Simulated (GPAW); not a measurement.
# 2H-TaSe2 monolayer: work function by functional and basis

Wanted: work functions and dipole of 2H-TaSe2 monolayer, with the cost of each level.

Program: GPAW 26.7.0. Level of theory: GPAW, PAW setups; layer in a repeated cell with vacuum, relaxation of atoms and in-plane cell, in the first sound run; inputs show where later runs differ. Results are calculated unless marked as measured.

**1. The starting structure**

The cell holds 3 atoms: 2 Se and 1 Ta. Its edges and angles: a = 3.470 Å, b = 3.470 Å, c = 19.768 Å, α = 90.0°, β = 90.0°, γ = 120.0°. Vacuum lies along c.

Structure file:

```cif
data_structure
_symmetry_space_group_name_H-M 'P 1'
_symmetry_Int_Tables_number 1
_cell_length_a 3.4700
_cell_length_b 3.4700
_cell_length_c 19.7677
_cell_angle_alpha 90.000
_cell_angle_beta 90.000
_cell_angle_gamma 120.000
_cell_volume 206.13
loop_
_atom_site_label
_atom_site_type_symbol
_atom_site_fract_x
_atom_site_fract_y
_atom_site_fract_z
_atom_site_occupancy
Se1 Se 0.33333 0.66667 0.40470 1
Ta2 Ta 0.00000 0.00000 0.50000 1
Se3 Se 0.33333 0.66667 0.59530 1
```

**2. Relaxation**

The atoms are relaxed first, since the surface dipole, and with it the work function, follows the positions of the outer layers.

Contents of run.py:

```python
import json
import numpy as np
from ase import Atoms
from ase.filters import FrechetCellFilter
from ase.optimize import BFGS
from gpaw import GPAW, PW

slab = Atoms(
    ['Se', 'Ta', 'Se'],
    positions=[
        [-0.00000, 2.00341, 8.00000],
        [0.00000, 0.00000, 9.88384],
        [-0.00000, 2.00341, 11.76769]],
    cell=[[3.47, 0.0, 0.0], [-1.735, 3.00511, 0.0], [0.0, 0.0, 19.7677]],
    pbc=[True, True, True])

slab.calc = GPAW(mode=PW(600), xc='PBE', kpts={'size': (9, 9, 1), 'gamma': True},
                 occupations={'name': 'fermi-dirac', 'width': 0.05}, nbands='160%',
                 convergence={'density': 1e-05}, maxiter=200,
                 symmetry={'tolerance': 1e-3}, txt='slab.txt')
result = {}
# The in-plane cell is free; stress needs a cell that repeats along all three vectors
path = []
opt = BFGS(FrechetCellFilter(slab, mask=[1, 1, 0, 0, 0, 1]), maxstep=0.2)
opt.attach(lambda: path.append((slab.get_potential_energy(), slab.positions.tolist(), slab.get_forces().tolist())))
result['relaxed'] = bool(opt.run(fmax=0.02, steps=45))
result['path'] = path
result['cell'] = slab.cell.tolist()
print('in-plane lattice', slab.cell.cellpar().round(4)[[0, 1, 5]])
energy = slab.get_potential_energy()
fermi = slab.calc.get_fermi_level()
v = slab.calc.get_electrostatic_potential().mean((0, 1)) - fermi
n = slab.calc.get_pseudo_density().mean((0, 1))
L = slab.cell[2, 2]
z = np.arange(len(v)) * L / len(v)
low, high = slab.positions[:, 2].min(), slab.positions[:, 2].max()
below, above = np.interp([low - 5.8, high + 5.8], z, v)
slopes = [np.interp(x, z, np.gradient(v, z)) for x in (low - 5.8, high + 5.8)]
eps = np.array([[slab.calc.get_eigenvalues(k, s) for k in range(len(slab.calc.get_ibz_k_points()))]
                for s in range(slab.calc.get_number_of_spins())]) - fermi
top, bottom = eps[eps < 0].max(), eps[eps > 0].min()
dipole = slab.get_dipole_moment()[2]
print(f'energy {energy:.4f} eV, Fermi level {fermi:.4f} eV, dipole {dipole:.5f} e A')
print(f'potential 5.8 A off the faces, from the Fermi level: lower {below:.4f} eV, upper {above:.4f} eV')
print(f'slope of the potential there: lower {slopes[0]:.5f}, upper {slopes[1]:.5f} eV/A')
print(f'nearest levels on the mesh: {top:.4f} and {bottom:.4f} eV')
print('magnetic moment', round(slab.get_magnetic_moment(), 3))
result.update(energy=energy, fermi=fermi, dipole=dipole, below=below, above=above, slopes=slopes, edges=[top, bottom],
              z=z.tolist(), v=v.tolist(), n=n.tolist(), positions=slab.positions.tolist(),
              forces=slab.get_forces(apply_constraint=False).tolist(), moments=slab.get_magnetic_moments().tolist())
json.dump(result, open('result.json', 'w'))
```

Started as:

```sh
$ OMP_NUM_THREADS=1 OPENBLAS_NUM_THREADS=1 python run.py
```

The program printed:

```text
Step          Energy          fmax
BFGS:    0      -18.765240        2.434741
BFGS:    1      -18.939627        2.080755
BFGS:    2      -19.237842        0.967736
BFGS:    3      -19.288279        0.343509
BFGS:    4      -19.295264        0.360227
BFGS:    5      -19.310621        0.250323
BFGS:    6      -19.315033        0.102723
BFGS:    7      -19.316066        0.018390
in-plane lattice [  3.4746   3.4746 120.    ]
energy -19.3047 eV, Fermi level -1.3464 eV, dipole -0.00001 e A
potential 5.8 A off the faces, from the Fermi level: lower 5.3921 eV, upper 5.3927 eV
slope of the potential there: lower -0.00014, upper -0.00012 eV/A
nearest levels on the mesh: -0.0024 and 0.0181 eV
magnetic moment 0.0
```

Run time: 3.7 min. Hardware: 1 thread of Arm Neoverse V1, shared host; peak memory 0.31 GiB.

Numbers from this step:

- dipole along the normal: -1.45e-5 e·Å
- levels nearest the Fermi level on the mesh: -0.002438, 0.01811 eV from the Fermi level

Table of electrostatic potential energy of an electron (without an applied field's), less the Fermi level, planar mean by z:

| z (Å) | electrostatic potential energy of an electron (without an applied field's), less the Fermi level, planar mean (eV) |
| --- | --- |
| 0 | 5.39 |
| 1 | 5.39 |
| 2 | 5.39 |
| 3 | 5.39 |
| 4 | 5.39 |
| 5 | 5.39 |
| 6 | 5.33 |
| 7 | 4.09 |
| 8 | -13.9 |
| 9 | -4.82 |
| 10 | -18.1 |
| 11 | -6.33 |
| 12 | -6.42 |
| 13 | 4.75 |
| 14 | 5.36 |
| 15 | 5.39 |
| 16 | 5.39 |
| 17 | 5.39 |
| 18 | 5.39 |
| 19 | 5.39 |

Table of pseudo valence density, planar mean by z:

| z (Å) | pseudo valence density, planar mean (e/Å³) |
| --- | --- |
| 4.5 | 3.6e-5 |
| 5.0 | 1.6e-4 |
| 5.5 | 7.0e-4 |
| 6.0 | 0.00312 |
| 6.5 | 0.0147 |
| 7.0 | 0.0667 |
| 7.5 | 0.237 |
| 8.0 | 0.288 |
| 8.5 | 0.381 |
| 9.0 | 0.396 |
| 9.5 | 0.705 |
| 10.0 | 1.04 |
| 10.5 | 0.476 |
| 11.0 | 0.420 |
| 11.5 | 0.232 |
| 12.0 | 0.346 |
| 12.5 | 0.138 |
| 13.0 | 0.0337 |
| 13.5 | 0.00731 |
| 14.0 | 0.00158 |
| 14.5 | 3.5e-4 |
| 15.0 | 7.6e-5 |

The relaxation lowered the energy of the cell by 0.556 eV (energies extrapolated to zero smearing; the optimiser's log prints free energies). The largest force left on a free atom is 0.018 eV/Å.

**3. The slab's potential**

The work function is the vacuum plateau of the electrostatic potential less the Fermi level; a dipole layer lets the two faces have plateaus of their own.

This step: GPAW, PAW setups; slab in vacuum (GPAW 26.7.0).

The cell differs from the one that the last finished run ended in (c 19.768 → 19.348 Å).

Changes to run.py since step 2:

```diff
@@ -3,4 +3,2 @@
 from ase import Atoms
-from ase.filters import FrechetCellFilter
-from ase.optimize import BFGS
 from gpaw import GPAW, PW
@@ -10,21 +8,14 @@
     positions=[
-        [-0.00000, 2.00341, 8.00000],
-        [0.00000, 0.00000, 9.88384],
-        [-0.00000, 2.00341, 11.76769]],
-    cell=[[3.47, 0.0, 0.0], [-1.735, 3.00511, 0.0], [0.0, 0.0, 19.7677]],
-    pbc=[True, True, True])
+        [0.00000, 2.00608, 8.00000],
+        [-0.00000, -0.00000, 9.67415],
+        [0.00000, 2.00608, 11.34832]],
+    cell=[[3.47462, 0.0, 0.0], [-1.73731, 3.00911, 0.0], [0.0, 0.0, 19.3483]],
+    pbc=[True, True, False])
 
-slab.calc = GPAW(mode=PW(600), xc='PBE', kpts={'size': (9, 9, 1), 'gamma': True},
+slab.calc = GPAW(mode=PW(400), xc='PBE', kpts={'size': (9, 9, 1), 'gamma': True},
                  occupations={'name': 'fermi-dirac', 'width': 0.05}, nbands='160%',
                  convergence={'density': 1e-05}, maxiter=200,
+                 poissonsolver={'dipolelayer': 'xy'},
                  symmetry={'tolerance': 1e-3}, txt='slab.txt')
 result = {}
-# The in-plane cell is free; stress needs a cell that repeats along all three vectors
-path = []
-opt = BFGS(FrechetCellFilter(slab, mask=[1, 1, 0, 0, 0, 1]), maxstep=0.2)
-opt.attach(lambda: path.append((slab.get_potential_energy(), slab.positions.tolist(), slab.get_forces().tolist())))
-result['relaxed'] = bool(opt.run(fmax=0.02, steps=45))
-result['path'] = path
-result['cell'] = slab.cell.tolist()
-print('in-plane lattice', slab.cell.cellpar().round(4)[[0, 1, 5]])
 energy = slab.get_potential_energy()
```

The program printed:

```text
energy -19.2770 eV, Fermi level -1.2596 eV, dipole 0.00028 e A
potential 5.8 A off the faces, from the Fermi level: lower 5.3949 eV, upper 5.3923 eV
slope of the potential there: lower -0.00001, upper 0.00001 eV/A
nearest levels on the mesh: -0.0024 and 0.0181 eV
magnetic moment 0.0
```

Elapsed: 25 s, on 1 thread; peak memory 0.19 GiB.

Numbers from this step:

- dipole along the normal: 2.76e-4 e·Å
- levels nearest the Fermi level on the mesh: -0.002441, 0.01806 eV from the Fermi level
- upper work function: 5.392 eV
- lower work function: 5.395 eV

Electrostatic potential energy of an electron (without an applied field's), less the Fermi level, planar mean against z:

| z (Å) | electrostatic potential energy of an electron (without an applied field's), less the Fermi level, planar mean (eV) |
| --- | --- |
| 0.0 | 5.39 |
| 0.5 | 5.39 |
| 1.0 | 5.39 |
| 1.5 | 5.39 |
| 2.0 | 5.39 |
| 2.5 | 5.39 |
| 3.0 | 5.39 |
| 3.5 | 5.39 |
| 4.0 | 5.39 |
| 4.5 | 5.39 |
| 5.0 | 5.39 |
| 5.5 | 5.37 |
| 6.0 | 5.28 |
| 6.5 | 4.86 |
| 7.0 | 2.96 |
| 7.5 | -4.83 |
| 8.0 | -17.6 |
| 8.5 | -7.27 |
| 9.0 | -6.74 |
| 9.5 | -17.3 |
| 10.0 | -14.3 |
| 10.5 | -5.13 |
| 11.0 | -10.9 |
| 11.5 | -15.6 |
| 12.0 | -1.39 |
| 12.5 | 3.84 |
| 13.0 | 5.06 |
| 13.5 | 5.32 |
| 14.0 | 5.38 |
| 14.5 | 5.39 |
| 15.0 | 5.39 |
| 15.5 | 5.39 |
| 16.0 | 5.39 |
| 16.5 | 5.39 |
| 17.0 | 5.39 |
| 17.5 | 5.39 |
| 18.0 | 5.39 |
| 18.5 | 5.39 |
| 19.0 | 5.39 |

Pseudo valence density, planar mean against z:

| z (Å) | pseudo valence density, planar mean (e/Å³) |
| --- | --- |
| 0.00 | 0 |
| 0.64 | 1.1e-6 |
| 1.29 | 0 |
| 1.93 | 0 |
| 2.58 | 0 |
| 3.22 | 2.3e-6 |
| 3.87 | 9.6e-6 |
| 4.51 | 6.7e-5 |
| 5.37 | 8.8e-4 |
| 6.02 | 0.00627 |
| 6.66 | 0.0449 |
| 7.31 | 0.246 |
| 7.95 | 0.202 |
| 8.60 | 0.417 |
| 9.24 | 0.637 |
| 9.89 | 0.947 |
| 10.53 | 0.396 |
| 11.18 | 0.299 |
| 11.82 | 0.338 |
| 12.47 | 0.0838 |
| 13.11 | 0.0121 |
| 13.76 | 0.00169 |
| 14.62 | 1.3e-4 |
| 15.26 | 1.9e-5 |
| 15.91 | 2.2e-6 |
| 16.55 | 1.3e-6 |
| 17.20 | 0 |
| 17.84 | 0 |
| 18.49 | 0 |
| 19.13 | 1.1e-6 |

The potential is flat to 1.3e-5 eV/Å where it is read, so the vacuum is wide enough.

**4. Self-consistent run: xc = "RPBE"**

The same geometry under RPBE, to see how far the functional moves the levels against the vacuum.

Changes to run.py since step 3:

```diff
@@ -14,3 +14,3 @@
 
-slab.calc = GPAW(mode=PW(400), xc='PBE', kpts={'size': (9, 9, 1), 'gamma': True},
+slab.calc = GPAW(mode=PW(400), xc='RPBE', kpts={'size': (9, 9, 1), 'gamma': True},
                  occupations={'name': 'fermi-dirac', 'width': 0.05}, nbands='160%',
```

The program printed:

```text
energy -18.1822 eV, Fermi level -1.1548 eV, dipole 0.00028 e A
potential 5.8 A off the faces, from the Fermi level: lower 5.2903 eV, upper 5.2877 eV
slope of the potential there: lower -0.00001, upper 0.00001 eV/A
nearest levels on the mesh: -0.1113 and 0.0003 eV
magnetic moment 0.0
```

The job ended after 26 s (1 thread; peak memory 0.19 GiB).

Numbers from this step:

- dipole along the normal: 2.75e-4 e·Å
- levels nearest the Fermi level on the mesh: -0.1113, 3.09e-4 eV from the Fermi level
- upper work function: 5.288 eV
- lower work function: 5.290 eV

The electrostatic potential energy of an electron (without an applied field's), less the Fermi level, planar mean by z:

| z (Å) | electrostatic potential energy of an electron (without an applied field's), less the Fermi level, planar mean (eV) |
| --- | --- |
| 0.0 | 5.29 |
| 0.5 | 5.29 |
| 1.0 | 5.29 |
| 1.5 | 5.29 |
| 2.0 | 5.29 |
| 2.5 | 5.29 |
| 3.0 | 5.29 |
| 3.5 | 5.29 |
| 4.0 | 5.29 |
| 4.5 | 5.29 |
| 5.0 | 5.28 |
| 5.5 | 5.26 |
| 6.0 | 5.17 |
| 6.5 | 4.75 |
| 7.0 | 2.85 |
| 7.5 | -4.94 |
| 8.0 | -17.7 |
| 8.5 | -7.38 |
| 9.0 | -6.84 |
| 9.5 | -17.4 |
| 10.0 | -14.4 |
| 10.5 | -5.24 |
| 11.0 | -11.0 |
| 11.5 | -15.7 |
| 12.0 | -1.49 |
| 12.5 | 3.74 |
| 13.0 | 4.95 |
| 13.5 | 5.21 |
| 14.0 | 5.27 |
| 14.5 | 5.28 |
| 15.0 | 5.29 |
| 15.5 | 5.29 |
| 16.0 | 5.29 |
| 16.5 | 5.29 |
| 17.0 | 5.29 |
| 17.5 | 5.29 |
| 18.0 | 5.29 |
| 18.5 | 5.29 |
| 19.0 | 5.29 |

Pseudo valence density, planar mean against z:

| z (Å) | pseudo valence density, planar mean (e/Å³) |
| --- | --- |
| 0.00 | 0 |
| 0.43 | 0 |
| 1.07 | 0 |
| 1.50 | 0 |
| 2.15 | 0 |
| 2.58 | 0 |
| 3.01 | 0 |
| 3.65 | 6.5e-6 |
| 4.08 | 2.1e-5 |
| 4.73 | 1.4e-4 |
| 5.16 | 4.9e-4 |
| 5.59 | 0.00173 |
| 6.23 | 0.0120 |
| 6.66 | 0.0447 |
| 7.31 | 0.246 |
| 7.74 | 0.319 |
| 8.17 | 0.299 |
| 8.81 | 0.396 |
| 9.24 | 0.637 |
| 9.89 | 0.947 |
| 10.32 | 0.447 |
| 10.96 | 0.425 |
| 11.39 | 0.203 |
| 11.82 | 0.338 |
| 12.47 | 0.0838 |
| 12.90 | 0.0232 |
| 13.54 | 0.00327 |
| 13.97 | 9.2e-4 |
| 14.40 | 2.6e-4 |
| 15.05 | 3.9e-5 |
| 15.48 | 1.1e-5 |
| 16.12 | 2.5e-6 |
| 16.55 | 1.4e-6 |
| 16.98 | 0 |
| 17.63 | 0 |
| 18.06 | 0 |
| 18.70 | 1.1e-6 |
| 19.13 | 1.1e-6 |

Force by atom:

| atom | x (eV/Å) | y (eV/Å) | z (eV/Å) | size |
| --- | --- | --- | --- | --- |
| Se1 | 0.000 | 0.000 | -0.232 | 0.232 |
| Ta2 | 0.000 | 0.000 | 0.000 | 0.000 |
| Se3 | 0.000 | 0.000 | 0.232 | 0.232 |

The upper face's work function is 5.288 eV, against 5.392 eV in the first plane-wave PBE run at this geometry.

**5. Self-consistent run: xc = "vdW-DF2"**

The same geometry under vdW-DF2, to see how far the functional moves the levels against the vacuum (the van der Waals functionals take revPBE setups).

Changes to run.py since step 4:

```diff
@@ -14,3 +14,3 @@
 
-slab.calc = GPAW(mode=PW(400), xc='RPBE', kpts={'size': (9, 9, 1), 'gamma': True},
+slab.calc = GPAW(mode=PW(400), xc='vdW-DF2', kpts={'size': (9, 9, 1), 'gamma': True},
                  occupations={'name': 'fermi-dirac', 'width': 0.05}, nbands='160%',
```

The program printed:

```text
energy -298.0894 eV, Fermi level -1.4272 eV, dipole 0.00028 e A
potential 5.8 A off the faces, from the Fermi level: lower 5.6973 eV, upper 5.6948 eV
slope of the potential there: lower -0.00007, upper 0.00007 eV/A
nearest levels on the mesh: -0.0287 and 0.0292 eV
magnetic moment 0.0
```

Wall time 35 s (1 thread); peak memory 0.34 GiB.

Numbers from this step:

- dipole along the normal: 2.76e-4 e·Å
- levels nearest the Fermi level on the mesh: -0.02870, 0.02915 eV from the Fermi level
- upper work function: 5.695 eV
- lower work function: 5.697 eV

The upper face's work function is 5.695 eV, against 5.392 eV in the first plane-wave PBE run at this geometry.

**6. Self-consistent run: xc = "revPBE"**

The same geometry under revPBE, to see how far the functional moves the levels against the vacuum.

Changes to run.py since step 5:

```diff
@@ -14,3 +14,3 @@
 
-slab.calc = GPAW(mode=PW(400), xc='vdW-DF2', kpts={'size': (9, 9, 1), 'gamma': True},
+slab.calc = GPAW(mode=PW(400), xc='revPBE', kpts={'size': (9, 9, 1), 'gamma': True},
                  occupations={'name': 'fermi-dirac', 'width': 0.05}, nbands='160%',
```

The program printed:

```text
energy -18.3417 eV, Fermi level -1.1657 eV, dipole 0.00028 e A
potential 5.8 A off the faces, from the Fermi level: lower 5.2926 eV, upper 5.2900 eV
slope of the potential there: lower -0.00001, upper 0.00001 eV/A
nearest levels on the mesh: -0.0004 and 0.0153 eV
magnetic moment 0.0
```

Wall time 25 s (1 thread); peak memory 0.19 GiB.

This step gave:

| Item | Value |
| --- | --- |
| dipole along the normal | 2.75e-4 e·Å |
| levels nearest the Fermi level on the mesh | -3.75e-4, 0.01535 eV from the Fermi level |
| upper work function | 5.290 eV |
| lower work function | 5.293 eV |

Electrostatic potential energy of an electron (without an applied field's), less the Fermi level, planar mean against z:

| z (Å) | electrostatic potential energy of an electron (without an applied field's), less the Fermi level, planar mean (eV) |
| --- | --- |
| 0.0 | 5.29 |
| 0.5 | 5.29 |
| 1.0 | 5.29 |
| 1.5 | 5.29 |
| 2.0 | 5.29 |
| 2.5 | 5.29 |
| 3.0 | 5.29 |
| 3.5 | 5.29 |
| 4.0 | 5.29 |
| 4.5 | 5.29 |
| 5.0 | 5.29 |
| 5.5 | 5.27 |
| 6.0 | 5.18 |
| 6.5 | 4.76 |
| 7.0 | 2.87 |
| 7.5 | -4.91 |
| 8.0 | -17.7 |
| 8.5 | -7.35 |
| 9.0 | -6.81 |
| 9.5 | -17.4 |
| 10.0 | -14.3 |
| 10.5 | -5.21 |
| 11.0 | -11.0 |
| 11.5 | -15.7 |
| 12.0 | -1.47 |
| 12.5 | 3.76 |
| 13.0 | 4.96 |
| 13.5 | 5.22 |
| 14.0 | 5.27 |
| 14.5 | 5.29 |
| 15.0 | 5.29 |
| 15.5 | 5.29 |
| 16.0 | 5.29 |
| 16.5 | 5.29 |
| 17.0 | 5.29 |
| 17.5 | 5.29 |
| 18.0 | 5.29 |
| 18.5 | 5.29 |
| 19.0 | 5.29 |

The upper face's work function is 5.290 eV, against 5.392 eV in the first plane-wave PBE run at this geometry.

**7. Self-consistent run: xc = "LDA"**

The same geometry under LDA, to see how far the functional moves the levels against the vacuum.

Changes to run.py since step 6:

```diff
@@ -14,3 +14,3 @@
 
-slab.calc = GPAW(mode=PW(400), xc='revPBE', kpts={'size': (9, 9, 1), 'gamma': True},
+slab.calc = GPAW(mode=PW(400), xc='LDA', kpts={'size': (9, 9, 1), 'gamma': True},
                  occupations={'name': 'fermi-dirac', 'width': 0.05}, nbands='160%',
```

The program printed:

```text
energy -21.5131 eV, Fermi level -1.5540 eV, dipole 0.00028 e A
potential 5.8 A off the faces, from the Fermi level: lower 5.6734 eV, upper 5.6709 eV
slope of the potential there: lower -0.00001, upper 0.00001 eV/A
nearest levels on the mesh: -0.0091 and 0.0320 eV
magnetic moment 0.0
```

Elapsed: 24 s, on 1 thread; peak memory 0.18 GiB.

This step gave:

| Quantity | Value |
| --- | --- |
| dipole along the normal | 2.79e-4 e·Å |
| levels nearest the Fermi level on the mesh | -0.009083, 0.03199 eV from the Fermi level |
| upper work function | 5.671 eV |
| lower work function | 5.673 eV |

The upper face's work function is 5.671 eV, against 5.392 eV in the first plane-wave PBE run at this geometry.

**8. OptPBE vdW: xc = "optPBE-vdW"**

The same geometry under optPBE-vdW, to see how far the functional moves the levels against the vacuum (the van der Waals functionals take revPBE setups).

Changes to run.py since step 7:

```diff
@@ -14,3 +14,3 @@
 
-slab.calc = GPAW(mode=PW(400), xc='LDA', kpts={'size': (9, 9, 1), 'gamma': True},
+slab.calc = GPAW(mode=PW(400), xc='optPBE-vdW', kpts={'size': (9, 9, 1), 'gamma': True},
                  occupations={'name': 'fermi-dirac', 'width': 0.05}, nbands='160%',
```

The program printed:

```text
energy -59.6541 eV, Fermi level -1.4040 eV, dipole 0.00028 e A
potential 5.8 A off the faces, from the Fermi level: lower 5.5988 eV, upper 5.5963 eV
slope of the potential there: lower -0.00001, upper 0.00001 eV/A
nearest levels on the mesh: -0.0124 and 0.0215 eV
magnetic moment 0.0
```

It took 37 s on 1 thread; peak memory 0.34 GiB.

This step gave:

| Property | Result |
| --- | --- |
| dipole along the normal | 2.75e-4 e·Å |
| levels nearest the Fermi level on the mesh | -0.01236, 0.02151 eV from the Fermi level |
| upper work function | 5.596 eV |
| lower work function | 5.599 eV |

The upper face's work function is 5.596 eV, against 5.392 eV in the first plane-wave PBE run at this geometry.

**9. Real-space grid: mode = "fd"**

A real-space grid is a second complete basis, so it checks the plane-wave result.

Changes to run.py since step 8:

```diff
@@ -3,3 +3,3 @@
 from ase import Atoms
-from gpaw import GPAW, PW
+from gpaw import GPAW
 
@@ -14,3 +14,3 @@
 
-slab.calc = GPAW(mode=PW(400), xc='optPBE-vdW', kpts={'size': (9, 9, 1), 'gamma': True},
+slab.calc = GPAW(mode='fd', h=0.18, xc='PBE', kpts={'size': (9, 9, 1), 'gamma': True},
                  occupations={'name': 'fermi-dirac', 'width': 0.05}, nbands='160%',
```

The program printed:

```text
energy -19.2434 eV, Fermi level -5.3938 eV, dipole 0.00015 e A
potential 5.8 A off the faces, from the Fermi level: lower 5.3951 eV, upper 5.3925 eV
slope of the potential there: lower -0.00001, upper 0.00001 eV/A
nearest levels on the mesh: -0.0027 and 0.0184 eV
magnetic moment 0.0
```

Run time: 49 s. Hardware: 1 thread; peak memory 0.35 GiB.

Numbers from this step:

```
dipole along the normal                    : 1.46e-4 e·Å
levels nearest the Fermi level on the mesh : -0.002679, 0.01837 eV from the Fermi level
upper work function                        : 5.393 eV
lower work function                        : 5.395 eV
```

Table of electrostatic potential energy of an electron (without an applied field's), less the Fermi level, planar mean by z:

| z (Å) | electrostatic potential energy of an electron (without an applied field's), less the Fermi level, planar mean (eV) |
| --- | --- |
| 0.0 | 5.39 |
| 0.5 | 5.40 |
| 1.0 | 5.40 |
| 1.5 | 5.40 |
| 2.0 | 5.40 |
| 2.5 | 5.40 |
| 3.0 | 5.40 |
| 3.5 | 5.39 |
| 4.0 | 5.39 |
| 4.5 | 5.39 |
| 5.0 | 5.39 |
| 5.5 | 5.37 |
| 6.0 | 5.28 |
| 6.5 | 4.86 |
| 7.0 | 2.96 |
| 7.5 | -4.82 |
| 8.0 | -17.7 |
| 8.5 | -7.27 |
| 9.0 | -6.72 |
| 9.5 | -17.4 |
| 10.0 | -14.2 |
| 10.5 | -5.09 |
| 11.0 | -10.9 |
| 11.5 | -15.5 |
| 12.0 | -1.33 |
| 12.5 | 3.84 |
| 13.0 | 5.06 |
| 13.5 | 5.32 |
| 14.0 | 5.38 |
| 14.5 | 5.39 |
| 15.0 | 5.39 |
| 15.5 | 5.39 |
| 16.0 | 5.39 |
| 16.5 | 5.39 |
| 17.0 | 5.39 |
| 17.5 | 5.39 |
| 18.0 | 5.39 |
| 18.5 | 5.39 |
| 19.0 | 5.39 |

The upper face's work function is 5.393 eV, against 5.392 eV in the first plane-wave PBE run at this geometry.

[end of part 1 of 2]

[Logs are printed without paths, hosts, clocks, repeated set-up lines and the standing remarks that a program may print on its own settings, such as how far it seeks lower states.]

[Hosts, paths, dates, database ids (printed as entryN), source tags and the programs' standing remarks are cut or masked in the printed files.]
